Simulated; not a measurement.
# Simulated STM of Rh(100)-c(2x2)-Pb surface alloy

What would an STM show on Rh(100)-c(2x2)-Pb surface alloy at several biases?

Main program and level: unnamed code; plane-wave DFT, LDA, built-in PAW, in the first sound run; inputs show where later runs differ.

## Step 1: Set-up

The cell holds 8 atoms: 7 Rh and 1 Pb. Its edges and angles: a = 3.800 Å, b = 3.800 Å, c = 23.064 Å, α = 90.0°, β = 90.0°, γ = 90.0°. Vacuum lies along c.

## Step 2: Relaxation

The structure is relaxed first, because levels and dipoles at a surface follow the positions of the outer atoms.

The input, input.yaml:

```yaml
crystal:
  lattice:
    - [3.8, 0.0, 0.0]
    - [0.0, 3.8, 0.0]
    - [0.0, 0.0, 23.064]
  atoms:
    - { symbol: Rh, position: [0.0, 0.5, 0.3685397156] }
    - { symbol: Rh, position: [0.5, 0.0, 0.3685397156] }
    - { symbol: Rh, position: [0.0, 0.0, 0.4509191814] }
    - { symbol: Rh, position: [0.5, 0.5, 0.4509191814] }
    - { symbol: Rh, position: [0.0, 0.5, 0.5332986472] }
    - { symbol: Rh, position: [0.5, 0.0, 0.5332986472] }
    - { symbol: Rh, position: [0.0, 0.0, 0.6156781131] }
    - { symbol: Pb, position: [0.5, 0.5, 0.6314602844] }
kpoints:
  mp_grid: { grid: [7, 7, 1] }
hamiltonian:
  xc: lda
scf:
  occupations: { method: fermi_dirac, width: 0.1 }
  convergence: { dr2_threshold: 1.0e-08 }
efield:
  axis: 3
  dipole_correction: true
  ramp_position: 0.97
  ramp_width: 0.06
relax:
  f_tol: 0.015
  max_steps: 90
  constraints: [{ sites: [0, 1, 2, 3] }]
output:
  write_potential: true
  write_density: true
  volumetric_format: npy
```

Command:

```sh
$ dft run input.yaml --threads 2 --pin off --max-ram 3072MiB --backend cpu --events-out ev --progress --plain --runs-dir out
```

Numbers of over 12 decimals in the logs are rounded to 6 here.

The log of the run:

```text
Engine: dft, aarch64-unknown-linux-gnu
Pseudopotentials: kind: paw
Pseudopotential: Rh, paw, valence charge 17, recommended cutoff 420 eV (normal), Rh.paw
Pseudopotential: Pb, paw, valence charge 14, recommended cutoff 420 eV (normal), Pb.paw
Functional definition: SPW92
  exchange = slater_x
  correlation = pw_c
Crystal: 8 atoms, lattice volume = 333.044 Å³
Basis set: ecut = 420 eV, 6501 PW (Γ)
Bands: 80, of which v1, the nominal top of the filled ones, is band 67 counted from 1 (66 counted from 0)
Symmetry: 8 space group operations
Space group: P4mm (ITA 99), of the structure as read, at distance tolerance 6.9e-5 Å
k-points: 10 of 49
Non-local potential: Rh, projectors of the file, l = 0: 3, l = 1: 2, l = 2: 2, l = 3: 1
Non-local potential: Pb, projectors of the file, l = 0: 2, l = 1: 2, l = 2: 2, l = 3: 2
PAW form: soft (Blöchl's): semilocal exchange-correlation on the pseudo side does not see the compensation charge
PAW frozen core: Rh, regenerated for the run's functional, and the local potential with it (the file was generated under x = pbe(κ = 0.804, μ = 0.219515), c = pbe(β = 0.066725))
PAW frozen core: Pb, regenerated for the run's functional, and the local potential with it (the file was generated under x = pbe(κ = 0.804, μ = 0.219515), c = pbe(β = 0.066725))
PAW one-centre angular grid: Rh, 590 points (default); XC on 64 Gauss nodes
PAW one-centre angular grid: Pb, 590 points (default); XC on 64 Gauss nodes
Initial density: superposition of atomic densities (neutral atoms: chi_scale 0, normalization atom), corrected by the library's trained network
Initial wavefunctions: pseudopotential atomic-orbital guess
Functional: x = slater, c = lda
SCF iter   1: F=—  HF=-55549.343312 eV  |F-HF|=—  |Δ(HF+E_count)|=         —  Δρ=1.43e-2  dr2=4.97e0  ethr=1.77e-3  p=0.082 e·Å  D=4.47e-2 V/Å  ΔV_dip=-1.03 eV  dr2_dipole=1.55e0  V_vac-E_F(+/−)=4.01/5.04 eV  ⟨swp⟩=9.5  Hψ=3915  notcnv=0  defer=5
efield: sawtooth ramp at fractional position 0.9700 (set: `efield.ramp_position`, or a place that a band, a saddle search or an elastic batch's reference lends), width 0.0600; the density the first Hamiltonian is built on has a dipole p = 0.082 e·Å; the dipole correction subtracts the counter field D = 4.47e-2 V/Å, which shifts the + side's vacuum level by -1.03 eV against the − side's; the planar-averaged density in the ramp window peaks in size at 1.0e-5 e/Å³
preconditioner: auto → LDOS  [metal: Δε(μ)=0.030 eV  Ē_g=7.312 eV  σ=0.100 eV  W_gap=0.07  n_scr=72 (ndim 8)  ℏωp=17.9 eV  f_vac=0.588  D(μ)=10.53/eV (n_scr^D=80)  β→1.0]
SCF iter   2: F=—  HF=-55549.221748 eV  |F-HF|=—  |Δ(HF+E_count)|=   1.22e-1  Δρ=7.82e-3  dr2=3.19e-1  ethr=1.77e-3  p=0.075 e·Å  D=4.10e-2 V/Å  ΔV_dip=-0.95 eV  dr2_dipole=4.31e-2  V_vac-E_F(+/−)=4.42/5.36 eV  ⟨swp⟩=2.4  Hψ=1148  notcnv=0  defer=15
SCF iter   3: F=—  HF=-55549.194088 eV  |F-HF|=—  |Δ(HF+E_count)|=   2.77e-2  Δρ=2.83e-3  dr2=3.82e-2  ethr=2.40e-4  p=0.072 e·Å  D=3.94e-2 V/Å  ΔV_dip=-0.91 eV  dr2_dipole=3.52e-3  V_vac-E_F(+/−)=4.42/5.32 eV  ⟨swp⟩=2.1  Hψ=1265  notcnv=0  defer=15
SCF iter   4: F=—  HF=-55549.189204 eV  |F-HF|=—  |Δ(HF+E_count)|=   4.88e-3  Δρ=4.61e-4  dr2=2.77e-3  ethr=2.87e-5  p=0.075 e·Å  D=4.08e-2 V/Å  ΔV_dip=-0.94 eV  dr2_dipole=6.96e-5  V_vac-E_F(+/−)=4.42/5.36 eV  ⟨swp⟩=2.2  Hψ=1180  notcnv=0  defer=15
SCF iter   5: F=—  HF=-55549.189138 eV  |F-HF|=—  |Δ(HF+E_count)|=   6.66e-5  Δρ=2.37e-4  dr2=3.29e-4  ethr=2.08e-6  p=0.076 e·Å  D=4.12e-2 V/Å  ΔV_dip=-0.95 eV  dr2_dipole=3.62e-6  V_vac-E_F(+/−)=4.44/5.39 eV  ⟨swp⟩=2.2  Hψ=1170  notcnv=0  defer=15
SCF iter   6: F=—  HF=-55549.189214 eV  |F-HF|=—  |Δ(HF+E_count)|=   7.64e-5  Δρ=7.61e-5  dr2=4.78e-5  ethr=2.47e-7  p=0.076 e·Å  D=4.14e-2 V/Å  ΔV_dip=-0.96 eV  dr2_dipole=2.32e-8  V_vac-E_F(+/−)=4.44/5.40 eV  ⟨swp⟩=2.2  Hψ=1126  notcnv=0  defer=15
SCF iter   7: F=—  HF=-55549.189207 eV  |F-HF|=—  |Δ(HF+E_count)|=   6.63e-6  Δρ=3.63e-5  dr2=6.68e-6  ethr=3.60e-8  p=0.077 e·Å  D=4.16e-2 V/Å  ΔV_dip=-0.96 eV  dr2_dipole=2.42e-7  V_vac-E_F(+/−)=4.44/5.40 eV  ⟨swp⟩=2.3  Hψ=1132  notcnv=0  defer=15
SCF iter   8: F=—  HF=-55549.188365 eV  |F-HF|=—  |Δ(HF+E_count)|=   8.42e-4  Δρ=9.55e-6  dr2=7.53e-7  ethr=5.02e-9  p=0.077 e·Å  D=4.17e-2 V/Å  ΔV_dip=-0.96 eV  dr2_dipole=5.29e-10  V_vac-E_F(+/−)=4.44/5.41 eV  ⟨swp⟩=2.0  Hψ=1092  notcnv=0  defer=15
SCF iter   9: F=—  HF=-55549.188366 eV  |F-HF|=—  |Δ(HF+E_count)|=   5.54e-7  Δρ=3.97e-6  dr2=5.94e-8  ethr=5.66e-10  p=0.077 e·Å  D=4.17e-2 V/Å  ΔV_dip=-0.96 eV  dr2_dipole=3.56e-9  V_vac-E_F(+/−)=4.44/5.41 eV  ⟨swp⟩=2.0  Hψ=1144  notcnv=0  defer=15
SCF iter  10: F=-55549.188366 eV  HF=-55549.188366 eV  |F-HF|=1.88e-8  |Δ(HF+E_count)|=   1.87e-7  Δρ=1.34e-6  dr2=7.43e-9  ethr=7.52e-12  p=0.077 e·Å  D=4.17e-2 V/Å  ΔV_dip=-0.96 eV  dr2_dipole=8.38e-11  V_vac-E_F(+/−)=4.44/5.41 eV  ⟨swp⟩=10.9  Hψ=6174  notcnv=0
SCF 1 converged in 10 iterations: F = -55549.188366 eV  dr2 = 7.43e-9
  greatest PAW one-centre occupation: 1.000 electrons in one spin orbital (limit 2), on the Rh atom at site 2 (counted from 0), in its partial waves of l = 0
relax step   1: F+E_penalty+E_count = -55549.18836589 eV  Δ(F+E_penalty+E_count) = +0.000e0 eV  max|allowed force component| = 7.006e-1 eV/Å  Δτ_max = 0.0000 Å  (10 SCF iters, accepted)
Initial density: handed on by an earlier stage of this run
Initial wavefunctions: those handed on with the density
iter 1 solved again at ethr=1.36e-3 eV; its pass at ethr=3.10e-3 eV (dr2=1.81e0 eV) is discarded
SCF iter   1: F=—  HF=-55549.309309 eV  |F-HF|=—  |Δ(HF+E_count)|=         —  Δρ=1.32e-2  dr2=1.77e0  ethr=1.36e-3  p=0.077 e·Å  D=4.17e-2 V/Å  ΔV_dip=-0.96 eV  dr2_dipole=4.99e-1  V_vac-E_F(+/−)=4.42/5.38 eV  ⟨swp⟩=1.5  Hψ=3155  notcnv=0  defer=7
efield: sawtooth ramp at fractional position 0.9700 (set: `efield.ramp_position`, or a place that a band, a saddle search or an elastic batch's reference lends), width 0.0600; the density the first Hamiltonian is built on has a dipole p = 0.077 e·Å; the dipole correction subtracts the counter field D = 4.17e-2 V/Å, which shifts the + side's vacuum level by -0.96 eV against the − side's; the planar-averaged density in the ramp window peaks in size at 3.0e-6 e/Å³
preconditioner: auto → LDOS  [metal: Δε(μ)=0.035 eV  Ē_g=7.443 eV  σ=0.100 eV  W_gap=0.09  n_scr=72 (ndim 8)  ℏωp=17.9 eV  f_vac=0.592  D(μ)=10.57/eV (n_scr^D=80)  β→1.0]
[...]
SCF iter   7: F=—  HF=-55549.262289 eV  |F-HF|=—  |Δ(HF+E_count)|=   2.56e-6  Δρ=6.58e-6  dr2=1.76e-7  ethr=2.03e-9  p=0.078 e·Å  D=4.26e-2 V/Å  ΔV_dip=-0.98 eV  dr2_dipole=7.38e-9  V_vac-E_F(+/−)=4.40/5.39 eV  ⟨swp⟩=2.2  Hψ=1097  notcnv=0  defer=14
SCF iter   8: F=—  HF=-55549.262289 eV  |F-HF|=—  |Δ(HF+E_count)|=   2.87e-7  Δρ=2.50e-6  dr2=2.28e-8  ethr=1.32e-10  p=0.078 e·Å  D=4.26e-2 V/Å  ΔV_dip=-0.98 eV  dr2_dipole=5.95e-10  V_vac-E_F(+/−)=4.40/5.39 eV  ⟨swp⟩=3.2  Hψ=1460  notcnv=0  defer=14
SCF iter   9: F=-55549.262289 eV  HF=-55549.262289 eV  |F-HF|=1.87e-8  |Δ(HF+E_count)|=   1.29e-7  Δρ=8.31e-7  dr2=5.71e-9  ethr=7.52e-12  p=0.078 e·Å  D=4.26e-2 V/Å  ΔV_dip=-0.98 eV  dr2_dipole=7.72e-11  V_vac-E_F(+/−)=4.40/5.39 eV  ⟨swp⟩=9.9  Hψ=5630  notcnv=0
SCF 3 converged in 9 iterations: F = -55549.262289 eV  dr2 = 5.71e-9
relax step   3: F+E_penalty+E_count = -55549.26228897 eV  Δ(F+E_penalty+E_count) = -2.047e-2 eV  max|allowed force component| = 1.061e-1 eV/Å  Δτ_max = 0.0800 Å  (9 SCF iters, accepted)
[...]
relax step   4: F+E_penalty+E_count = -55549.26346164 eV  Δ(F+E_penalty+E_count) = -1.173e-3 eV  max|allowed force component| = 3.347e-2 eV/Å  Δτ_max = 0.0260 Å  (8 SCF iters, accepted)
SCF iter   1: F=—  HF=-55549.264615 eV  |F-HF|=—  |Δ(HF+E_count)|=         —  Δρ=4.29e-4  dr2=2.21e-3  ethr=1.18e-5  p=0.078 e·Å  D=4.24e-2 V/Å  ΔV_dip=-0.98 eV  dr2_dipole=3.62e-4  V_vac-E_F(+/−)=4.41/5.39 eV  ⟨swp⟩=3.0  Hψ=1582  notcnv=0  defer=15
efield: sawtooth ramp at fractional position 0.9700 (set: `efield.ramp_position`, or a place that a band, a saddle search or an elastic batch's reference lends), width 0.0600; the density the first Hamiltonian is built on has a dipole p = 0.078 e·Å; the dipole correction subtracts the counter field D = 4.24e-2 V/Å, which shifts the + side's vacuum level by -0.98 eV against the − side's; the planar-averaged density in the ramp window peaks in size at 2.4e-6 e/Å³
preconditioner: auto → LDOS  [metal: Δε(μ)=0.003 eV  Ē_g=7.400 eV  σ=0.100 eV  W_gap=0.01  n_scr=72 (ndim 8)  ℏωp=17.9 eV  f_vac=0.590  D(μ)=10.82/eV (n_scr^D=88)  β→1.0]
SCF iter   2: F=—  HF=-55549.264539 eV  |F-HF|=—  |Δ(HF+E_count)|=   7.61e-5  Δρ=1.95e-4  dr2=1.96e-4  ethr=1.66e-6  p=0.078 e·Å  D=4.24e-2 V/Å  ΔV_dip=-0.98 eV  dr2_dipole=5.58e-7  V_vac-E_F(+/−)=4.41/5.39 eV  ⟨swp⟩=2.0  Hψ=1298  notcnv=0  defer=15
SCF iter   3: F=—  HF=-55549.264540 eV  |F-HF|=—  |Δ(HF+E_count)|=   9.10e-7  Δρ=5.84e-5  dr2=2.81e-5  ethr=1.48e-7  p=0.078 e·Å  D=4.26e-2 V/Å  ΔV_dip=-0.98 eV  dr2_dipole=4.76e-8  V_vac-E_F(+/−)=4.41/5.39 eV  ⟨swp⟩=2.2  Hψ=1212  notcnv=0  defer=15
SCF iter   4: F=—  HF=-55549.264544 eV  |F-HF|=—  |Δ(HF+E_count)|=   4.45e-6  Δρ=1.57e-5  dr2=1.30e-6  ethr=2.11e-8  p=0.078 e·Å  D=4.26e-2 V/Å  ΔV_dip=-0.98 eV  dr2_dipole=4.38e-9  V_vac-E_F(+/−)=4.41/5.39 eV  ⟨swp⟩=2.8  Hψ=1354  notcnv=0  defer=15
SCF iter   5: F=—  HF=-55549.263658 eV  |F-HF|=—  |Δ(HF+E_count)|=   8.86e-4  Δρ=5.71e-6  dr2=1.86e-7  ethr=9.76e-10  p=0.078 e·Å  D=4.26e-2 V/Å  ΔV_dip=-0.98 eV  dr2_dipole=4.95e-9  V_vac-E_F(+/−)=4.41/5.39 eV  ⟨swp⟩=2.6  Hψ=1321  notcnv=0  defer=15
SCF iter   6: F=—  HF=-55549.263658 eV  |F-HF|=—  |Δ(HF+E_count)|=   5.65e-7  Δρ=2.23e-6  dr2=2.89e-8  ethr=1.40e-10  p=0.078 e·Å  D=4.26e-2 V/Å  ΔV_dip=-0.98 eV  dr2_dipole=2.48e-10  V_vac-E_F(+/−)=4.41/5.39 eV  ⟨swp⟩=2.2  Hψ=1211  notcnv=0  defer=15
SCF iter   7: F=-55549.263658 eV  HF=-55549.263658 eV  |F-HF|=5.72e-9  |Δ(HF+E_count)|=   4.34e-8  Δρ=6.18e-7  dr2=2.38e-9  ethr=7.52e-12  p=0.078 e·Å  D=4.26e-2 V/Å  ΔV_dip=-0.98 eV  dr2_dipole=3.37e-10  V_vac-E_F(+/−)=4.41/5.39 eV  ⟨swp⟩=10.4  Hψ=5975  notcnv=0
SCF 5 converged in 7 iterations: F = -55549.263658 eV  dr2 = 2.38e-9
relax step   5: F+E_penalty+E_count = -55549.26365842 eV  Δ(F+E_penalty+E_count) = -1.968e-4 eV  max|allowed force component| = 9.218e-3 eV/Å  Δτ_max = 0.0121 Å  (7 SCF iters, accepted)
NSCF: frozen V_eff on 10 k-points
the band table was solved once a step of the walk had ended and its energy, with any forces and stress, was formed, with the checks that follow a solve (3960 applications of the Hamiltonian). They found nothing against the state; the energy, forces and stress were not computed again (output.eigenvalues in the input reference)
WARN: The output density's exchange-correlation potential varies sharply where the density is thin. Do not read a vacuum level from v_tot or v_xc, or from such a field of the output density. On a cell that repeats whose density bears no net charge and no dipole along the vacuum's axis use v_es (v_loc + v_h of the components); under efield.dipole_correction with no amplitude use v_es + v_field, which holds any externa [...]
SCF converged after 7 iterations
Free energy (F): -55549.263658 eV
Harris-Foulkes:  -55549.263658 eV  (|F-HF|=5.72e-9)
Internal energy: -55548.900820 eV  (E = F + TS)
E sigma→0 (E₀):  -55549.082239 eV
Entropy (-TS):   -0.362838 eV (-45.355 meV/atom)
Fermi energy:    4.241070 eV
Dipole field:    D = 0.042624 V/Å  (p = 0.078451 e·Å, saw-weighted, corrected)
Work function:   Φ+ = 4.4060 eV   Φ− = 5.3891 eV
Levels:          The Fermi level and band energies are counted from a zero that moves with the ramp; work functions are not
--- Per-component energies (eV) ---
  E_band       = -2843.798474
  E_kinetic    = 4308.263219
  E_local      = -206628.050175  (includes V_loc(G=0)·N_el)
  E_nonlocal   = 2886.569772
  E_hartree    = 100465.393894
  E_xc         = -1758.505976
  E_vxc        = -2074.456007  (∫ρ·V_xc dr)
  E_paw        = -34357.800311  (= ΣΔE_a)
  E_vpaw       = -2268.312639  (= ΣTr[D̂ρ^β])
  E_aug_tail   = 0.005238  (compensation charges beyond the density's cutoff)
  E_efield     = 0.001672  (sawtooth field / dipole correction)
  E_vefield    = 1.394072  (∫n·V_field dr)
  E_ewald      = 79530.942185
  E_core_change = 4.279662  (= ΣΔE_core)
  E_smearing   = -0.362838  (= −TS)
  E_closure    = 0.000000  (closes the sum)
  Σ components = -55549.263658   (vs F -55549.263658, Δ=0.00e0)
--- Forces (eV/Å), atoms counted from 1 ---
  atom   1  Rh     0.00000000    -0.00000000     0.95477475
  atom   2  Rh     0.00000000    -0.00000000     0.95477475
  atom   3  Rh    -0.00000000     0.00000000    -0.92579858
  atom   4  Rh    -0.00000000    -0.00000000    -0.98514730
  atom   5  Rh     0.00000000     0.00000000    -0.00253934
  atom   6  Rh    -0.00000000     0.00000000    -0.00253934
  atom   7  Rh     0.00000000     0.00000000     0.00921825
  atom   8  Pb    -0.00000000     0.00000000    -0.00308011
  max |Σ_I F_I| component: 3.37e-4 eV/Å
--- Band table (eV; the first three rows and the last of 10) ---
  k-point 0: bands = [... 63 lower, 4.2758, 4.3168, 4.6204, 4.8582, 4.8618, 4.8618, 5.1524, 5.3127, ... 9 higher]
  k-point 1: bands = [... 63 lower, 4.1404, 4.3747, 4.4962, 4.5481, 4.5562, 4.8599, 4.9568, 4.9680, ... 9 higher]
  k-point 2: bands = [... 63 lower, 3.7180, 3.9728, 3.9946, 4.2412, 4.2898, 4.3840, 4.5846, 4.7452, ... 9 higher]
  k-point 9: bands = [... 63 lower, 3.9183, 4.0343, 4.2530, 4.3155, 4.4471, 4.5796, 4.7181, 5.3105, ... 9 higher]
--- Relaxed structure (5 steps of the walk, 5 accepted, 0 SCFs on fresh bases) ---
  F+E_penalty+E_count = -55549.26365842 eV   max|allowed force component| = 9.218e-3 eV/Å
  atoms:
    - { symbol: Rh, position: [0.0, 0.500000, 0.3685397156] }
    - { symbol: Rh, position: [0.500000, 0.0, 0.3685397156] }
    - { symbol: Rh, position: [0.0, 0.0, 0.450919] }
    - { symbol: Rh, position: [0.500000, 0.500000, 0.450919] }
    - { symbol: Rh, position: [-4.530306961894443e-18, 0.500000, 0.529457] }
    - { symbol: Rh, position: [0.500000, 0, 0.529457] }
    - { symbol: Rh, position: [-5.664704677050478e-18, 0, 0.610874] }
    - { symbol: Pb, position: [0.500000, 0.500000, 0.631239] }
```

It took 2.1 min on 2 threads of Arm Neoverse N1, shared host; peak memory 0.68 GiB; 4 min of CPU time.

Relaxation path:

| step | energy less that of the first step (eV) | largest force component (eV/Å) |
| --- | --- | --- |
| 1 | 0.0000 | 0.7006 |
| 2 | -0.0535 | 0.3830 |
| 3 | -0.0739 | 0.1061 |
| 4 | -0.0751 | 0.0335 |
| 5 | -0.0753 | 0.0092 |

The run keeps the 8 symmetry operations that it works with, so distortions that break them were not tested.

The atoms that moved most (Å):

| atom | dx | dy | dz | length |
| --- | --- | --- | --- | --- |
| Rh7 | 0.000 | 0.000 | -0.111 | 0.111 |
| Rh5 | 0.000 | 0.000 | -0.089 | 0.089 |
| Rh6 | 0.000 | 0.000 | -0.089 | 0.089 |
| Pb8 | 0.000 | 0.000 | -0.005 | 0.005 |

This step gave:

* energy at zero smearing: -55549.0822 eV
* work function, upper face: 4.406 eV
* work function, lower face: 5.389 eV
* dipole along the normal: 0.07845 e·Å
* step between the vacuum levels: -0.9831 eV

The relaxation took 5 steps and lowered the energy by 0.075 eV; the largest force on the free atoms ends at 0.0092 eV/Å.

The work function of the upper face is 4.41 eV.

(Part 1 of 3 ends here.)

[Logs are printed without paths, hosts, clocks, repeated set-up lines and the standing remarks that a program may print on its own settings, such as how far it seeks lower states.]

[Hosts, paths, dates, database ids (printed as entryN), source tags and the programs' standing remarks are cut or masked in the printed files.]
